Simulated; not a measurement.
# CH3 on Al(100), bridge start, 2x2 cell: work function, bands and core levels, part 2 of 5

Wanted: core-level shifts and unfolded surface bands for CH3 on Al(100), bridge start, 2x2 cell.

DFT, PBE, plane-wave PAW, default files, scalar-relativistic.

So far, work function, upper face (eV): step 2 (the clean face) 4.27.

### 3. Relaxing the atoms

System of this step: Al20H3C. The cell holds 24 atoms: 3 H, 1 C and 20 Al. Cell: a = 5.713 Å, b = 5.713 Å, c = 24.990 Å, α = 90.0°, β = 90.0°, γ = 90.0°. It derives from Al. How the cell was made: adsorbate; added: CH3; site: bridge; coverage 0.25 monolayer; cell: 2x2; on one face. Regions: ad, 4 atoms (3 H and 1 C); L1, 4 atoms (4 Al); L2, 4 atoms (4 Al); L3, 4 atoms (4 Al); rest, 8 atoms (8 Al). Vacuum lies along c.

Levels and vacuum steps follow bond lengths, so the atoms are relaxed first. 12 atoms are held to stand for the bulk. A dipole correction cancels the field between unlike faces.

The input, input.yaml:

```yaml
crystal:
  lattice:
    - [5.713422792, 0.0, 0.0]
    - [0.0, 5.713422792, 0.0]
    - [0.0, 0.0, 24.99]
  atoms:
    - { symbol: H, position: [0.432464352, 0.0, 0.699879952] }
    - { symbol: H, position: [0.163298326, 0.155773524, 0.699879952] }
    - { symbol: H, position: [0.16338419, 0.844226476, 0.699879952] }
    - { symbol: C, position: [0.251739806, 0.0, 0.68547419] }
    - { symbol: Al, position: [0.0, 0.0, 0.62344938] }
    - { symbol: Al, position: [0.5, 0.0, 0.62344938] }
    - { symbol: Al, position: [0.0, 0.5, 0.62344938] }
    - { symbol: Al, position: [0.5, 0.5, 0.62344938] }
    - { symbol: Al, position: [0.25, 0.25, 0.542617047] }
    - { symbol: Al, position: [0.75, 0.25, 0.542617047] }
    - { symbol: Al, position: [0.25, 0.75, 0.542617047] }
    - { symbol: Al, position: [0.75, 0.75, 0.542617047] }
    - { symbol: Al, position: [0.0, 0.0, 0.461784714] }
    - { symbol: Al, position: [0.5, 0.0, 0.461784714] }
    - { symbol: Al, position: [0.0, 0.5, 0.461784714] }
    - { symbol: Al, position: [0.5, 0.5, 0.461784714] }
    - { symbol: Al, position: [0.25, 0.25, 0.380952381] }
    - { symbol: Al, position: [0.75, 0.25, 0.380952381] }
    - { symbol: Al, position: [0.25, 0.75, 0.380952381] }
    - { symbol: Al, position: [0.75, 0.75, 0.380952381] }
    - { symbol: Al, position: [0.0, 0.0, 0.300120048] }
    - { symbol: Al, position: [0.5, 0.0, 0.300120048] }
    - { symbol: Al, position: [0.0, 0.5, 0.300120048] }
    - { symbol: Al, position: [0.5, 0.5, 0.300120048] }
kpoints:
  mp_grid: { grid: [6, 6, 1] }
scf:
  occupations: { method: fermi_dirac, width: 0.05 }
  n_extra_bands: 18
hamiltonian:
  xc: pbe
  pseudopotentials: { kind: paw }
output:
  forces: true
  write_potential: true
  volumetric_format: []
efield:
  axis: 3
  dipole_correction: true
relax:
  f_tol: 0.03
  max_steps: 45
  constraints: [{ sites: [12, 13, 14, 15, 16, 17, 18, 19, 20, 21, 22, 23] }]
```

Launch:

```
$ dft run input.yaml --threads 4 --pin off --max-ram 12288MiB --backend cpu --events-out ev --progress --plain --runs-dir out
```

Numbers of over 12 decimals in the logs are rounded to 6 here.

What it wrote:

```text
[...]
Crystal: 24 atoms, lattice volume = 815.754 Å³
Basis set: ecut = 420 eV, 16055 PW (Γ), exchange–correlation on 80×80×360 points (8 copies of the dense FFT grid, shifted against one another)
Bands: 52, of which v1, the nominal top of the filled ones, is band 34 counted from 1 (33 counted from 0)
Symmetry: 1 space group operations
[...]
k-points: 20 of 36 (time reversal used)
[...]
SCF iter   1: F=—  HF=-11044.572573 eV  |F-HF|=—  |Δ(HF+E_count)|=         —  Δρ=1.89e-3  dr2=1.30e-1  ethr=1.77e-3  p=0.066 e·Å  D=1.46e-2 V/Å  ΔV_dip=-0.37 eV  dr2_dipole=4.20e-2  V_vac-E_F(+/−)=3.83/4.20 eV  ⟨swp⟩=9.7  Hψ=6361  notcnv=0  defer=52
[...]
SCF iter   6: F=-11044.561039 eV  HF=-11044.561039 eV  |F-HF|=4.84e-7  |Δ(HF+E_count)|=   1.27e-6  Δρ=5.53e-6  dr2=9.29e-7  ethr=2.64e-8  p=0.137 e·Å  D=3.04e-2 V/Å  ΔV_dip=-0.76 eV  dr2_dipole=7.58e-8  V_vac-E_F(+/−)=3.57/4.33 eV  ⟨swp⟩=11.2  Hψ=8785  notcnv=0
SCF 1 converged in 6 iterations: F = -11044.561039 eV  dr2 = 9.29e-7
[...]
relax step   1: F+E_penalty+E_count = -11044.56103896 eV  Δ(F+E_penalty+E_count) = +0.000e0 eV  max|allowed force component| = 9.488e-1 eV/Å  Δτ_max = 0.0000 Å  (6 SCF iters, dr2 threshold 2.25e-5 eV, accepted)
[...]
SCF iter   5: F=-11044.802104 eV  HF=-11044.802106 eV  |F-HF|=2.47e-6  |Δ(HF+E_count)|=   6.47e-6  Δρ=2.01e-5  dr2=6.02e-6  ethr=8.40e-8  p=0.150 e·Å  D=3.33e-2 V/Å  ΔV_dip=-0.83 eV  dr2_dipole=1.20e-6  V_vac-E_F(+/−)=3.50/4.33 eV  ⟨swp⟩=13.8  Hψ=10180  notcnv=0
SCF 2 converged in 5 iterations: F = -11044.802104 eV  dr2 = 6.02e-6
[...]
relax step   2: F+E_penalty+E_count = -11044.80210363 eV  Δ(F+E_penalty+E_count) = -2.411e-1 eV  max|allowed force component| = 4.398e-1 eV/Å  Δτ_max = 0.1943 Å  (5 SCF iters, dr2 threshold 5.63e-5 eV, accepted)
[...]
SCF iter   6: F=-11044.871330 eV  HF=-11044.871330 eV  |F-HF|=5.52e-7  |Δ(HF+E_count)|=   1.82e-6  Δρ=6.43e-6  dr2=1.08e-6  ethr=1.80e-8  p=0.141 e·Å  D=3.13e-2 V/Å  ΔV_dip=-0.78 eV  dr2_dipole=2.42e-7  V_vac-E_F(+/−)=3.54/4.32 eV  ⟨swp⟩=13.0  Hψ=8833  notcnv=0
SCF 3 converged in 6 iterations: F = -11044.871330 eV  dr2 = 1.08e-6
  Residual-converged pass: ⟨swp⟩=1.0  Hψ=1120  notcnv=0  max |occ|·‖R‖ = 7.1e-9 eV (tolerance 1.0e-8 eV)  dr2=1.08e-6  dr2_onsite=5.91e-9  max |Δocc| = 8.0e-11
[...]
relax step   3: F+E_penalty+E_count = -11044.87132992 eV  Δ(F+E_penalty+E_count) = -6.923e-2 eV  max|allowed force component| = 3.097e-1 eV/Å  Δτ_max = 0.1701 Å  (6 SCF iters, dr2 threshold 1.21e-5 eV, accepted)
[... from here on, the SCF cycles and remarks between the steps are left out ...]
relax step   4: F+E_penalty+E_count = -11044.89286975 eV  Δ(F+E_penalty+E_count) = -2.154e-2 eV  max|allowed force component| = 1.755e-1 eV/Å  Δτ_max = 0.1643 Å  (5 SCF iters, dr2 threshold 2.06e-5 eV, accepted)
relax step   5: F+E_penalty+E_count = -11044.90811229 eV  Δ(F+E_penalty+E_count) = -1.524e-2 eV  max|allowed force component| = 2.128e-1 eV/Å  Δτ_max = 0.0491 Å  (4 SCF iters, dr2 threshold 9.90e-6 eV, accepted)
relax step   6: F+E_penalty+E_count = -11044.98178448 eV  Δ(F+E_penalty+E_count) = -7.367e-2 eV  max|allowed force component| = 5.824e-1 eV/Å  Δτ_max = 0.1987 Å  (6 SCF iters, dr2 threshold 1.45e-5 eV, accepted)
relax step   7: F+E_penalty+E_count = -11045.08483140 eV  Δ(F+E_penalty+E_count) = -1.030e-1 eV  max|allowed force component| = 7.474e-1 eV/Å  Δτ_max = 0.1951 Å  (5 SCF iters, dr2 threshold 1.00e-4 eV, accepted)
relax step   8: F+E_penalty+E_count = -11045.17223605 eV  Δ(F+E_penalty+E_count) = -8.740e-2 eV  max|allowed force component| = 5.552e-1 eV/Å  Δτ_max = 0.2000 Å  (5 SCF iters, dr2 threshold 1.00e-4 eV, accepted)
relax step   9: F+E_penalty+E_count = -11045.21671483 eV  Δ(F+E_penalty+E_count) = -4.448e-2 eV  max|allowed force component| = 2.355e-1 eV/Å  Δτ_max = 0.1954 Å  (5 SCF iters, dr2 threshold 1.00e-4 eV, accepted)
relax step  10: F+E_penalty+E_count = -11045.23993537 eV  Δ(F+E_penalty+E_count) = -2.322e-2 eV  max|allowed force component| = 3.281e-2 eV/Å  Δτ_max = 0.2000 Å  (5 SCF iters, dr2 threshold 9.98e-6 eV, accepted)
relax step  11: F+E_penalty+E_count = -11045.24166872 eV  Δ(F+E_penalty+E_count) = -1.733e-3 eV  max|allowed force component| = 1.317e-1 eV/Å  Δτ_max = 0.1948 Å  (7 SCF iters, accepted)
relax step  12: F+E_penalty+E_count = -11045.24801056 eV  Δ(F+E_penalty+E_count) = -6.342e-3 eV  max|allowed force component| = 2.061e-1 eV/Å  Δτ_max = 0.1106 Å  (5 SCF iters, dr2 threshold 1.08e-6 eV, accepted)
relax step  13: F+E_penalty+E_count = -11045.25125206 eV  Δ(F+E_penalty+E_count) = -3.242e-3 eV  max|allowed force component| = 1.337e-2 eV/Å  Δτ_max = 0.0347 Å  (4 SCF iters, dr2 threshold 4.25e-5 eV, accepted)
[...]
SCF iter   3: F=-11045.251256 eV  HF=-11045.251256 eV  |F-HF|=3.56e-8  |Δ(HF+E_count)|=   9.31e-7  Δρ=1.85e-6  dr2=4.40e-8  ethr=1.49e-10  p=0.008 e·Å  D=1.72e-3 V/Å  ΔV_dip=-0.04 eV  dr2_dipole=7.37e-9  V_vac-E_F(+/−)=4.26/4.30 eV  ⟨swp⟩=10.2  Hψ=8111  notcnv=0
SCF 14 converged in 3 iterations: F = -11045.251256 eV  dr2 = 4.40e-8
relax step  14: F+E_penalty+E_count = -11045.25125572 eV  Δ(F+E_penalty+E_count) = -3.656e-6 eV  max|allowed force component| = 1.290e-2 eV/Å  Δτ_max = 0.0000 Å  (3 SCF iters, accepted)
NSCF: frozen V_eff on 20 k-points
[...]
WARN: The output density's exchange-correlation potential varies sharply where the density is thin. Do not read a vacuum level from v_tot or v_xc, or from such a field of the output density. On a cell that repeats whose density bears no net charge and no dipole along the vacuum's axis use v_es (v_loc + v_h of the components); under efield.dipole_correction with no amplitude use v_es + v_field, which holds any externa [...]
SCF converged after 3 iterations
Free energy (F): -11045.251256 eV
[...]
Internal energy: -11045.169547 eV  (E = F + TS)
E sigma→0 (E₀):  -11045.210401 eV
Entropy (-TS):   -0.081709 eV (-3.405 meV/atom)
Fermi energy:    0.871007 eV
Dipole field:    D = 0.001779 V/Å  (p = 0.008020 e·Å, saw-weighted, corrected)
Work function:   Φ+ = 4.2577 eV   Φ− = 4.3021 eV
[...]
--- Forces (eV/Å), atoms counted from 1 ---
  atom   1  H      0.00078120     0.00001102     0.00380853
  atom   2  H      0.00665241     0.00048772     0.00132370
  atom   3  H      0.00663799    -0.00048707     0.00131703
  atom   4  C     -0.01290477    -0.00000289    -0.00338873
  atom   5  Al     0.00867228     0.00000149    -0.00052360
  atom   6  Al    -0.00431804     0.00000139    -0.00823506
  atom   7  Al     0.00410684     0.00000166     0.00362245
  atom   8  Al    -0.00201410    -0.00000100    -0.00126352
  atom   9  Al     0.00044253    -0.00139018    -0.00255874
  atom  10  Al     0.00138715     0.00003824    -0.00067625
  atom  11  Al     0.00043751     0.00139215    -0.00256055
  atom  12  Al     0.00139380    -0.00003746    -0.00068188
  atom  13  Al     0.01219362    -0.00000637    -0.03107790
  atom  14  Al    -0.00917054    -0.00000571     0.05727076
  atom  15  Al    -0.00066918    -0.00000070    -0.05195586
  atom  16  Al    -0.00465579    -0.00000089    -0.03176053
  atom  17  Al     0.01159710    -0.01976797     0.11656245
  atom  18  Al    -0.01620205    -0.00770031     0.11690931
  atom  19  Al     0.01159880     0.01976847     0.11656232
  atom  20  Al    -0.01620361     0.00770055     0.11690939
  atom  21  Al     0.00128164     0.00000100    -0.08426896
  atom  22  Al    -0.00371459    -0.00000083    -0.09034583
  atom  23  Al    -0.00574892    -0.00000038    -0.14021471
  atom  24  Al     0.00836761     0.00000029    -0.08469219
  max |Σ_I F_I| component: 8.16e-5 eV/Å
--- Band table (eV; the first three rows and the last of 20) ---
  k-point 0: bands = [... 30 lower, -0.2924, -0.2888, 0.3724, 0.5664, 0.5665, 0.7976, 0.9117, 1.4427, ... 14 higher]
  k-point 1: bands = [... 30 lower, -0.1270, 0.2296, 0.5228, 0.6645, 0.7372, 1.3100, 1.3636, 1.6741, ... 14 higher]
  k-point 2: bands = [... 30 lower, -0.0651, 0.3194, 0.6118, 0.8704, 1.0406, 1.7472, 2.1098, 2.2037, ... 14 higher]
  k-point 19: bands = [... 30 lower, 1.0339, 1.1700, 1.1805, 1.2685, 1.2687, 1.7643, 1.8448, 1.8455, ... 14 higher]
--- Relaxed structure (14 steps of the walk, 14 accepted, 0 SCFs on fresh bases) ---
  F+E_penalty+E_count = -11045.25125572 eV   max|allowed force component| = 1.290e-2 eV/Å
  atoms:
    - { symbol: H, position: [0.660864, 1.1107707156057477e-5, 0.726499] }
    - { symbol: H, position: [0.389842, 0.156389, 0.724071] }
    - { symbol: H, position: [0.389864, 0.843595, 0.724072] }
    - { symbol: C, position: [0.482878, -1.4235829437490002e-6, 0.709843] }
    - { symbol: Al, position: [-0.00355945, -1.2330068384743473e-6, 0.620678] }
    - { symbol: Al, position: [0.497513, -9.487262887858381e-7, 0.629087] }
    - { symbol: Al, position: [-0.000703125, 0.499999, 0.624691] }
    - { symbol: Al, position: [0.500779, 0.499999, 0.620690] }
    - { symbol: Al, position: [0.250389, 0.248870, 0.542945] }
    - { symbol: Al, position: [0.748376, 0.249182, 0.542613] }
    - { symbol: Al, position: [0.250389, 0.751128, 0.542945] }
    - { symbol: Al, position: [0.748376, 0.750817, 0.542613] }
    - { symbol: Al, position: [0.0, 0.0, 0.461785] }
    - { symbol: Al, position: [0.5, 0.0, 0.461785] }
    - { symbol: Al, position: [0.0, 0.5, 0.461785] }
    - { symbol: Al, position: [0.5, 0.5, 0.461785] }
    - { symbol: Al, position: [0.25, 0.25, 0.380952381] }
    - { symbol: Al, position: [0.750000, 0.25, 0.380952381] }
    - { symbol: Al, position: [0.25, 0.750000, 0.380952381] }
    - { symbol: Al, position: [0.750000, 0.750000, 0.380952381] }
    - { symbol: Al, position: [0.0, 0.0, 0.300120] }
    - { symbol: Al, position: [0.5, 0.0, 0.300120] }
    - { symbol: Al, position: [0.0, 0.5, 0.300120] }
    - { symbol: Al, position: [0.5, 0.5, 0.300120] }
```

The job ended after 4.2 min (4 threads of Arm Neoverse V1, shared host; peak memory 1.6 GiB; 16 min of CPU time).

The steps of the relaxation:

```csv
step,energy less that of the first step (eV),largest force component (eV/Å)
1,0.0000,0.9488
2,-0.2411,0.4398
3,-0.3103,0.3097
4,-0.3318,0.1755
5,-0.3471,0.2128
6,-0.4207,0.5824
7,-0.5238,0.7474
8,-0.6112,0.5552
9,-0.6557,0.2355
10,-0.6789,0.0328
11,-0.6806,0.1317
12,-0.6870,0.2061
13,-0.6902,0.0134
14,-0.6902,0.0129
```

The atoms that moved most (Å):

| atom | dx | dy | dz | length |
| --- | --- | --- | --- | --- |
| H1 | 1.305 | 0.000 | 0.665 | 1.465 |
| C4 | 1.321 | 0.000 | 0.609 | 1.454 |
| H2 | 1.294 | 0.004 | 0.605 | 1.429 |
| H3 | 1.294 | -0.004 | 0.605 | 1.428 |
| Al6 | -0.014 | 0.000 | 0.141 | 0.142 |
| Al5 | -0.020 | 0.000 | -0.069 | 0.072 |
| Al8 | 0.004 | 0.000 | -0.069 | 0.069 |
| Al7 | -0.004 | 0.000 | 0.031 | 0.031 |

The relaxed structure:

```cif
data_structure
_symmetry_space_group_name_H-M 'P 1'
_symmetry_Int_Tables_number 1
_cell_length_a 5.7134
_cell_length_b 5.7134
_cell_length_c 24.9900
_cell_angle_alpha 90.000
_cell_angle_beta 90.000
_cell_angle_gamma 90.000
_cell_volume 815.75
loop_
_atom_site_label
_atom_site_type_symbol
_atom_site_fract_x
_atom_site_fract_y
_atom_site_fract_z
_atom_site_occupancy
H1 H 0.66086 0.00001 0.72650 1
H2 H 0.38984 0.15639 0.72407 1
H3 H 0.38986 0.84359 0.72407 1
C4 C 0.48288 0.00000 0.70984 1
Al5 Al 0.99644 0.00000 0.62068 1
Al6 Al 0.49751 0.00000 0.62909 1
Al7 Al 0.99930 0.50000 0.62469 1
Al8 Al 0.50078 0.50000 0.62069 1
Al9 Al 0.25039 0.24887 0.54294 1
Al10 Al 0.74838 0.24918 0.54261 1
Al11 Al 0.25039 0.75113 0.54294 1
Al12 Al 0.74838 0.75082 0.54261 1
Al13 Al 0.00000 0.00000 0.46178 1
Al14 Al 0.50000 0.00000 0.46178 1
Al15 Al 0.00000 0.50000 0.46178 1
Al16 Al 0.50000 0.50000 0.46178 1
Al17 Al 0.25000 0.25000 0.38095 1
Al18 Al 0.75000 0.25000 0.38095 1
Al19 Al 0.25000 0.75000 0.38095 1
Al20 Al 0.75000 0.75000 0.38095 1
Al21 Al 0.00000 0.00000 0.30012 1
Al22 Al 0.50000 0.00000 0.30012 1
Al23 Al 0.00000 0.50000 0.30012 1
Al24 Al 0.50000 0.50000 0.30012 1
```

This step gave:

| Quantity | Value |
| --- | --- |
| free energy | -11045.2513 eV |
| energy at zero smearing | -11045.2104 eV |
| smearing term TS | 0.08171 eV |
| Fermi energy | 0.8710 eV |
| symmetry operations | 1 |
| work function, upper face | 4.258 eV |
| work function, lower face | 4.301 eV |

The relaxation ends 29 meV an atom lower, with a largest force component of 0.013 eV/Å on the free atoms. For the work function, upper face, step 2 gave 4.27 eV; this run, with 24 atoms, gives 4.26 eV.

(Part 2 of 5 ends here.)

[Logs are printed without paths, hosts, clocks, repeated set-up lines and the standing remarks that a program may print on its own settings, such as how far it seeks lower states.]

[Hosts, paths, dates, database ids (printed as entryN), source tags and the programs' standing remarks are cut or masked in the printed files.]

[Maps of the electrostatic potential energy from the program leave out the sawtooth potential of an applied field or a dipole correction, so their vacuum need not be flat; work functions include it.]
